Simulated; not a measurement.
# Simulated STM of Ag(100)-(2x1)-Sn, bridge site, part 2 of 3

Wanted: filled- and empty-state images of Ag(100)-(2x1)-Sn, bridge site.

Plane-wave DFT, PBE-D3(BJ), built-in PAW (the session's first sound run).

So far, work function, upper face (eV): step 2 (relaxing the slab) 4.16.

## 3. Images and spectra

This step: plane-wave DFT, PBE-D3(BJ), built-in PAW; Tersoff-Hamann images.

In the Tersoff-Hamann model the current follows the density of the states between the Fermi level and the bias, at the tip's place. That density is a faint tail, so the mesh is dense, empty bands are added and converged tightly, and narrow windows give the spectrum.

Contents of input.yaml:

```yaml
crystal:
  lattice:
    - [5.7841334701, 0.0, 0.0]
    - [0.0, 2.8920667351, 0.0]
    - [0.0, 0.0, 25.6444245356]
  atoms:
    - { symbol: Ag, position: [0.25, 0.5, 0.3314560632] }
    - { symbol: Ag, position: [0.75, 0.5, 0.3314560632] }
    - { symbol: Ag, position: [0.0, 0.0, 0.4112004925] }
    - { symbol: Ag, position: [0.5, 0.0, 0.4112004925] }
    - { symbol: Ag, position: [0.25, 0.5, 0.4911243162] }
    - { symbol: Ag, position: [0.75, 0.5, 0.4906976524] }
    - { symbol: Ag, position: [-0.0067213595, 0.0, 0.571370662] }
    - { symbol: Ag, position: [0.5067213595, 0.0, 0.571370662] }
    - { symbol: Sn, position: [0.25, 0.0, 0.6632856822] }
kpoints:
  mp_grid: { grid: [10, 20, 1] }
hamiltonian:
  xc: pbe
  dispersion: d3bj
scf:
  occupations: { method: fermi_dirac, width: 0.05 }
  convergence: { dr2_threshold: 1.0e-09 }
  n_extra_bands: 20
efield:
  axis: 3
  dipole_correction: true
  ramp_position: 0.97
  ramp_width: 0.06
output:
  band_densities:
    - { e_range: [-0.2, 0] }
    - { e_range: [-0.7, 0] }
    - { e_range: [-1.5, 0] }
    - { e_range: [0, 0.2] }
    - { e_range: [0, 0.7] }
    - { e_range: [0, 1.5] }
    - { e_range: [-2.0, -1.8] }
    - { e_range: [-1.8, -1.6] }
    - { e_range: [-1.6, -1.4] }
    - { e_range: [-1.4, -1.2] }
    - { e_range: [-1.2, -1.0] }
    - { e_range: [-1.0, -0.8] }
    - { e_range: [-0.8, -0.6] }
    - { e_range: [-0.6, -0.4] }
    - { e_range: [-0.4, -0.2] }
    - { e_range: [0.2, 0.4] }
    - { e_range: [0.4, 0.6] }
    - { e_range: [0.6, 0.8] }
    - { e_range: [0.8, 1.0] }
    - { e_range: [1.0, 1.2] }
    - { e_range: [1.2, 1.4] }
    - { e_range: [1.4, 1.6] }
    - { e_range: [1.6, 1.8] }
    - { e_range: [1.8, 2.0] }
  band_residual_tolerance: 0.0001
  dos: { projected: true, e_range: [-5, 4] }
  write_potential: true
  write_density: true
  volumetric_format: npy
```

The run is started by

```bash
> dft run input.yaml --threads 4 --pin off --max-ram 6144MiB --backend cpu --events-out ev --progress --plain --runs-dir out
```

Numbers of over 12 decimals in the logs are rounded to 6 here.

What it wrote:

```text
[...]
Crystal: 9 atoms, lattice volume = 428.982 Å³
Basis set: ecut = 420 eV, 8371 PW (Γ)
Bands: 103, of which v1, the nominal top of the filled ones, is band 83 counted from 1 (82 counted from 0)
Symmetry: 4 space group operations
[...]
k-points: 66 of 200
[...]
SCF iter   1: F=—  HF=-66750.672067 eV  |F-HF|=—  |Δ(HF+E_count)|=         —  Δρ=1.10e-3  dr2=2.17e-2  ethr=1.77e-3  p=0.007 e·Å  D=2.90e-3 V/Å  ΔV_dip=-0.07 eV  dr2_dipole=2.60e-4  V_vac-E_F(+/−)=4.14/4.22 eV  ⟨swp⟩=7.0  Hψ=28287  notcnv=0  defer=461
[...]
SCF iter  10: F=-66750.680246 eV  HF=-66750.680246 eV  |F-HF|=4.22e-10  |Δ(HF+E_count)|=  8.00e-10  Δρ=1.65e-7  dr2=1.50e-10  ethr=1.00e-12  p=0.015 e·Å  D=6.18e-3 V/Å  ΔV_dip=-0.16 eV  dr2_dipole=3.12e-12  V_vac-E_F(+/−)=4.13/4.29 eV  ⟨swp⟩=18.8  Hψ=30753  notcnv=0
SCF 1 converged in 10 iterations: F = -66750.680246 eV  dr2 = 1.50e-10
[...]
SCF converged after 10 iterations
Free energy (F): -66750.680246 eV
[...]
Internal energy: -66750.656773 eV  (E = F + TS)
E sigma→0 (E₀):  -66750.668510 eV
Entropy (-TS):   -0.023473 eV (-2.608 meV/atom)
Fermi energy:    3.610692 eV
Dipole field:    D = 0.006182 V/Å  (p = 0.014656 e·Å, saw-weighted, corrected)
Work function:   Φ+ = 4.1333 eV   Φ− = 4.2918 eV
[...]
--- Band table (eV; the first three rows and the last of 66) ---
  k-point 0: bands = [... 79 lower, 0.6818, 0.8174, 2.3822, 2.7416, 3.0966, 3.1612, 3.4931, 3.7750, ... 16 higher]
  k-point 1: bands = [... 79 lower, 0.6863, 0.9636, 2.4683, 2.7887, 3.1694, 3.2295, 3.5812, 3.8698, ... 16 higher]
  k-point 2: bands = [... 79 lower, 0.7052, 1.1941, 2.6970, 2.9161, 3.3704, 3.4140, 3.8366, 4.1444, ... 16 higher]
  k-point 65: bands = [... 79 lower, 4.1867, 4.2495, 4.2632, 4.3577, 5.0487, 5.1944, 5.3279, 5.6583, ... 16 higher]
--- Band densities, each state counted as filled ---
  window                                       electrons  max residual (eV)  cut levels
  e_range: [-0.2, 0]                            0.530000             3.0e-6           0
  e_range: [-0.7, 0]                            2.080000             3.0e-6           0
  e_range: [-1.5, 0]                            4.200000             3.0e-6           0
  e_range: [0, 0.2]                             0.580000             1.9e-5           0
  e_range: [0, 0.7]                             2.170000             4.8e-5           0
  e_range: [0, 1.5]                             4.630000             4.9e-5           0
  e_range: [-2, -1.8]                           0.480000             2.5e-6           0
  e_range: [-1.8, -1.6]                         0.450000             2.6e-6           0
  e_range: [-1.6, -1.4]                         0.480000             2.7e-6           0
  e_range: [-1.4, -1.2]                         0.510000             2.8e-6           0
  e_range: [-1.2, -1]                           0.480000             2.8e-6           0
  e_range: [-1, -0.8]                           0.710000             2.9e-6           0
  e_range: [-0.8, -0.6]                         0.480000             2.9e-6           0
  e_range: [-0.6, -0.4]                         0.760000             2.8e-6           0
  e_range: [-0.4, -0.2]                         0.570000             2.8e-6           0
  e_range: [0.2, 0.4]                           0.540000             2.0e-5           0
  e_range: [0.4, 0.6]                           0.690000             4.5e-5           0
  e_range: [0.6, 0.8]                           0.650000             4.8e-5           0
  e_range: [0.8, 1]                             0.830000             4.0e-5           0
  e_range: [1, 1.2]                             0.300000             4.9e-5           0
  e_range: [1.2, 1.4]                           0.700000             3.1e-5           0
  e_range: [1.4, 1.6]                           0.730000             3.1e-5           0
  e_range: [1.6, 1.8]                           0.670000             2.8e-5           0
  e_range: [1.8, 2]                             0.650000             2.9e-5           0
```

Wall time 3.5 min (4 threads of Arm Neoverse N1, shared host); peak memory 3.1 GiB.

Reading the cycles: dr2 is the Hartree energy of the density residual (eV), the measure of convergence; HF is the Harris–Foulkes estimate of the energy, which meets the free energy F at convergence.

Numbers from this step:

```yaml
energy_at_zero_smearing: -66750.6685 eV
work_function_upper_face: 4.133 eV
work_function_lower_face: 4.292 eV
dipole_along_the_normal: 0.01466 e·Å
decay_constant_at_minus_0p2_v: 1.116 Å⁻¹
decay_constant_at_minus_0p7_v: 1.136 Å⁻¹
decay_constant_at_minus_1p5_v: 1.168 Å⁻¹
decay_constant_at_plus_0p2_v: 1.163 Å⁻¹
decay_constant_at_plus_0p7_v: 1.084 Å⁻¹
decay_constant_at_plus_1p5_v: 1.021 Å⁻¹
step_between_the_vacuum_levels: -0.1585 eV
```

Tip height over the top atom over a1 and a2. Constant current at the density 4.351e-07 e/Å^3, sample bias +0.2 V.

Ten even steps from '_' (4.70 Å) to '@' (5.17 Å):
```
**##%%@@@@@@@@@@%%##**==--..______..--==
**##%%@@@@@@@@@@%%##**==--..______..--==
**##%%@@@@@@@@@@%%##**==--..______..--==
**##%%@@@@@@@@@@%%##**==--..______..--==
**##%%@@@@@@@@@@%%##**==--..______..--==
**##%%@@@@@@@@@@%%##**==--..______..--==
**##%%@@@@@@@@@@%%##**==--..______..--==
**##%%@@@@@@@@@@%%##**==--..______..--==
**##%%@@@@@@@@@@%%##**==--..______..--==
**##%%@@@@@@@@@@%%##**==--..______..--==
**##%%@@@@@@@@@@%%##**==--..______..--==
**##%%@@@@@@@@@@%%##**==--..______..--==
**##%%@@@@@@@@@@%%##**==--..______..--==
**##%%@@@@@@@@@@%%##**==--..______..--==
**##%%@@@@@@@@@@%%##**==--..______..--==
**##%%@@@@@@@@@@%%##**==--..______..--==
**##%%@@@@@@@@@@%%##**==--..______..--==
**##%%@@@@@@@@@@%%##**==--..______..--==
**##%%@@@@@@@@@@%%##**==--..______..--==
**##%%@@@@@@@@@@%%##**==--..______..--==
```
Columns: a1 from 0 to 0.95; rows upwards: a2 from 0 to 0.95.

Tip height over the top atom over a1 and a2. Constant current at the density 3.050e-06 e/Å^3, sample bias +0.7 V.

Ten even steps from '0' (4.64 Å) to '9' (5.20 Å):
```
67899999876531000135
67899999876531000135
67899999876431000134
67899999876431000134
67899999876431000134
67899999876431000134
67899999876431000134
67899999876431000134
67899999876431000134
67899999876431000134
67899999876431000134
67899999876431000134
67899999876431000134
67899999876431000134
67899999876431000134
67899999876431000134
67899999876431000134
67899999876531000135
67899999876531000135
67899999876531000135
```
Columns: a1 from 0 to 0.95; rows upwards: a2 from 0 to 0.95.

Tip height over the top atom over a1 and a2. Constant current at the density 5.767e-04 e/Å^3, sample bias +1.5 V.

Ten even steps from '_' (1.97 Å) to '@' (3.35 Å):
```
##%%@@@@@@@@@@@@@@%%##**++--::..::--++**
##%%@@@@@@@@@@@@@@%%##**++--::..::--++**
##%%%%@@@@@@@@@@%%%%##**++--::..::--++**
##%%%%@@@@@@@@@@%%%%##**==--......--==**
##%%%%@@@@@@@@@@%%%%##**==--......--==**
**##%%@@@@@@@@@@%%##**++==::..__..::==++
**##%%%%@@@@@@%%%%##**++==::..__..::==++
**##%%%%@@@@@@%%%%##**++==::______::==++
**##%%%%%%@@%%%%%%##**++--::______::--++
**##%%%%%%%%%%%%%%##**++--::______::--++
**##%%%%%%@@%%%%%%##**++--::______::--++
**##%%%%@@@@@@%%%%##**++==::______::==++
**##%%%%@@@@@@%%%%##**++==::..__..::==++
**##%%@@@@@@@@@@%%##**++==::..__..::==++
##%%%%@@@@@@@@@@%%%%##**==--......--==**
##%%%%@@@@@@@@@@%%%%##**==--......--==**
##%%%%@@@@@@@@@@%%%%##**++--::..::--++**
##%%@@@@@@@@@@@@@@%%##**++--::..::--++**
##%%@@@@@@@@@@@@@@%%##**++--::..::--++**
##%%@@@@@@@@@@@@@@%%##**++--::..::--++**
```
Columns: a1 from 0 to 0.95; rows upwards: a2 from 0 to 0.95.

Tip height over the top atom over a1 and a2. Constant current at the density 2.099e-04 e/Å^3, sample bias -0.7 V.

Ten even steps from '0' (2.09 Å) to '9' (3.30 Å):
```
78999999987643101346
78999999987642101246
78999999987642101246
78899999887642101246
78899999887542101245
78899999887542101245
78899999887542000245
67899999876542000245
67899999876542000245
67899999876542000245
67899999876542000245
67899999876542000245
78899999887542000245
78899999887542101245
78899999887542101245
78899999887642101246
78999999987642101246
78999999987642101246
78999999987643101346
78999999987643101346
```
Columns: a1 from 0 to 0.95; rows upwards: a2 from 0 to 0.95.

Density over a1 and a2. Constant height 5 Å over the top atom, sample bias -0.2 V.

Ten even steps from '0' (3.30 × 1e-7 e/Å³) to '9' (8.95 × 1e-7 e/Å³):
```
46789998764310000013
46789998764310000013
46789998764310000013
46789998764310000013
46789998764310000013
46789998764310000013
46789998764310000013
46789998764310000013
46789998764310000013
46789998764310000013
46789998764310000013
46789998764310000013
46789998764310000013
46789998764310000013
46789998764310000013
46789998764310000013
46789998764310000013
46789998764310000013
46789998764310000013
46789998764310000013
```
Columns: a1 from 0 to 0.95; rows upwards: a2 from 0 to 0.95.

The local density of states 4 A over the top atom by energy, zero at the Fermi level; values in e/(Å³ eV):

```
energy (eV)  mean over the cell  over Sn (atom 9)
      -1.90              5.8e-6            1.0e-5
      -1.70              8.3e-6            1.6e-5
      -1.50              1.3e-5            2.4e-5
      -1.30              1.6e-5            2.8e-5
      -1.10              1.4e-5            2.3e-5
      -0.90              2.2e-5            3.7e-5
      -0.70              1.7e-5            2.9e-5
      -0.50              4.4e-5            8.0e-5
      -0.30              3.2e-5            5.6e-5
      -0.10              2.9e-5            4.9e-5
       0.10              2.3e-5            3.7e-5
       0.30              2.4e-5            4.7e-5
       0.50              6.4e-5            1.2e-4
       0.70              3.3e-5            5.0e-5
       0.90              7.1e-5            1.3e-4
       1.10              2.8e-5            3.9e-5
       1.30              9.5e-5            1.6e-4
       1.50              1.0e-4            2.0e-4
       1.70              8.0e-5            1.6e-4
       1.90              1.3e-4            2.2e-4
```

States from 0 to 0.2 eV. Table of planar mean of the window's density by height over the top atom:

```
height over the top atom (Å)  planar mean of the window's density (e/Å³)
                        1.50                                     0.00118
                        1.75                                      7.1e-4
                        2.00                                      4.2e-4
                        2.25                                      2.4e-4
                        2.50                                      1.4e-4
                        2.75                                      8.0e-5
                        3.00                                      4.5e-5
                        3.25                                      2.6e-5
                        3.50                                      1.5e-5
                        3.75                                      8.1e-6
                        4.00                                      4.6e-6
                        4.25                                      2.5e-6
                        4.50                                      1.4e-6
                        4.75                                      7.8e-7
                        5.00                                      4.4e-7
                        5.25                                      2.4e-7
                        5.50                                      1.3e-7
                        5.75                                      7.4e-8
                        6.00                                      4.1e-8
                        6.25                                      2.3e-8
                        6.50                                      1.3e-8
                        6.75                                      7.1e-9
                        7.00                                      4.0e-9
```

Projected DOS per atom over height of the atomic layer and energy from the Fermi level. Layers: Ag2 Ag2 Ag2 Ag2 Sn from below.

Values in states/eV, 22 rows by 5 columns, each cell a mean:
```
0.18 0.13 0.11 0.20 0.22
0.26 0.15 0.13 0.15 0.24
0.26 0.11 0.11 0.13 0.49
0.11 0.12 0.12 0.12 0.48
0.10 0.13 0.14 0.12 0.55
0.14 0.14 0.15 0.15 1.01
0.16 0.16 0.15 0.14 0.85
0.20 0.21 0.18 0.15 0.65
0.23 0.23 0.18 0.18 0.88
0.21 0.18 0.17 0.16 0.81
0.30 0.22 0.21 0.22 0.82
0.24 0.20 0.18 0.25 1.01
0.25 0.20 0.20 0.20 0.72
0.25 0.19 0.21 0.21 0.49
0.26 0.22 0.26 0.24 0.71
0.30 0.22 0.24 0.22 0.45
1.31 1.05 0.91 0.67 0.29
4.39 4.20 3.57 2.30 0.38
4.30 2.32 3.31 3.44 0.39
4.12 2.37 2.48 4.27 0.35
3.73 3.17 3.21 4.38 0.26
2.38 2.85 2.91 2.96 0.18
```
Columns: height of the atomic layer (Å) from 8.5 to 17.0 (not evenly spaced); rows upwards: energy from the Fermi level (eV) from -4.97 to 3.92.

Band density in the ca plane at fractional y = 0.000, with atoms of Ag and Sn within 0.2 Å of it.

Ten steps, logarithmic in the rise over the least value, from '0' (0.00 × 1e-2 Å⁻³) to '9' (1.93 × 1e-2 Å⁻³), each cell a mean:
```
55555578975555566689865666554321100000000000
55555555555555566677665554443211000000000000
66554455555555556666665443322110000000000000
66554455555555556666665443322110000000000000
66554455555555556666665443322110000000000000
55555565655555566677665554443211000000000000
55555578975555566689865666654321100000000000
55555579976555555699956777766432100000000000
55555567765555555578756777776543210000000000
55555544455555555555557766677653210000000000
55555555444455555555567667757654210000000000
55555555444455555555567667757654210000000000
55555544455555555555557766677653210000000000
55555567765555555578756777776543210000000000
55555579976555555699956777765432100000000000
```
Columns run along c (16.0 Å, from fractional 0.31 to 0.93 of the cell), rows up along a (5.8 Å). Atoms in or near the plane, at fractional coordinates: Ag at (0.41, 0.00), Ag at (0.41, 0.50), Ag at (0.57, 0.99), Ag at (0.57, 0.51), Sn at (0.66, 0.25).

Band density in the ca plane at fractional y = 0.000, with atoms of Ag and Sn within 0.2 Å of it.

Ten steps, logarithmic in the rise over the least value, from '0' (0.00 × 1e-2 Å⁻³) to '9' (8.97 × 1e-2 Å⁻³), each cell a mean:
```
45444578865555555689865555554321100000000000
55544456655555556677655444433211000000000000
55554445555555555555554433221110000000000000
55554445555555555555544332211100000000000000
55554445555555555555554433222110000000000000
55544456655555556677655444433211000000000000
45444578875555555689865555554321100000000000
44444579975555555699955677765432100000000000
44444467765555554578756777776543110000000000
45554445555555554456557766667653210000000000
55554444444555554444567657757653210000000000
55554444444555554444567657757653210000000000
45554445555555554456557766667653210000000000
44444467765555554578756777776543110000000000
44444579975555555699955677665432100000000000
```
Columns run along c (16.0 Å, from fractional 0.31 to 0.93 of the cell), rows up along a (5.8 Å). Atoms in or near the plane, at fractional coordinates: Ag at (0.41, 0.00), Ag at (0.41, 0.50), Ag at (0.57, 0.99), Ag at (0.57, 0.51), Sn at (0.66, 0.25).

Band density in the ca plane at fractional y = 0.000, with atoms of Ag and Sn within 0.2 Å of it.

Values in units of 1e-2 Å⁻³, 8 rows by 16 columns, each cell a mean:
```
1.5 1.4 5.1 4.1 1.7 1.9 5.4 6.2 2.1 1.7 0.7 0.2 0.0 0.0 0.0 0.0
2.0 1.5 1.5 1.8 1.6 1.9 2.2 2.1 1.0 0.5 0.2 0.1 0.0 0.0 0.0 0.0
1.9 1.4 1.8 1.9 1.7 2.0 2.5 2.6 1.2 0.6 0.3 0.1 0.0 0.0 0.0 0.0
1.5 1.4 7.2 5.4 1.7 1.8 6.8 8.4 2.6 2.5 1.1 0.2 0.0 0.0 0.0 0.0
1.5 1.4 5.1 4.1 1.7 1.5 4.4 6.1 4.7 5.0 3.2 0.5 0.1 0.0 0.0 0.0
1.9 1.5 1.4 1.6 1.7 1.5 1.5 2.6 3.8 4.1 4.1 0.9 0.1 0.0 0.0 0.0
1.8 1.5 1.7 1.8 1.7 1.5 1.9 2.7 4.3 3.7 4.1 0.8 0.1 0.0 0.0 0.0
1.5 1.3 7.2 5.4 1.7 1.5 6.0 8.5 4.3 5.0 2.6 0.4 0.0 0.0 0.0 0.0
```
Columns run along c (16.0 Å, from fractional 0.31 to 0.93 of the cell), rows up along a (5.8 Å). Atoms in or near the plane, at fractional coordinates: Ag at (0.41, 0.00), Ag at (0.41, 0.50), Ag at (0.57, 0.99), Ag at (0.57, 0.51), Sn at (0.66, 0.25).

By hand: a state at energy E under a flat barrier decays with κ = 0.512 √(barrier in eV) Å⁻¹. For the window at +0.2 V the mean barrier is 4.13 − (+0.10) = 4.03 eV, so κ = 1.03 Å⁻¹ for states at the zone centre; the fit gives 1.16 Å⁻¹. It is larger, as for states with momentum along the surface, which decay faster.

Over the biases and setpoints the corrugation runs from 0.46 to 1.4 Å.

[end of part 2 of 3]

[Logs are printed without paths, hosts, clocks, repeated set-up lines and the standing remarks that a program may print on its own settings, such as how far it seeks lower states.]

[Hosts, paths, dates, database ids (printed as entryN), source tags and the programs' standing remarks are cut or masked in the printed files.]
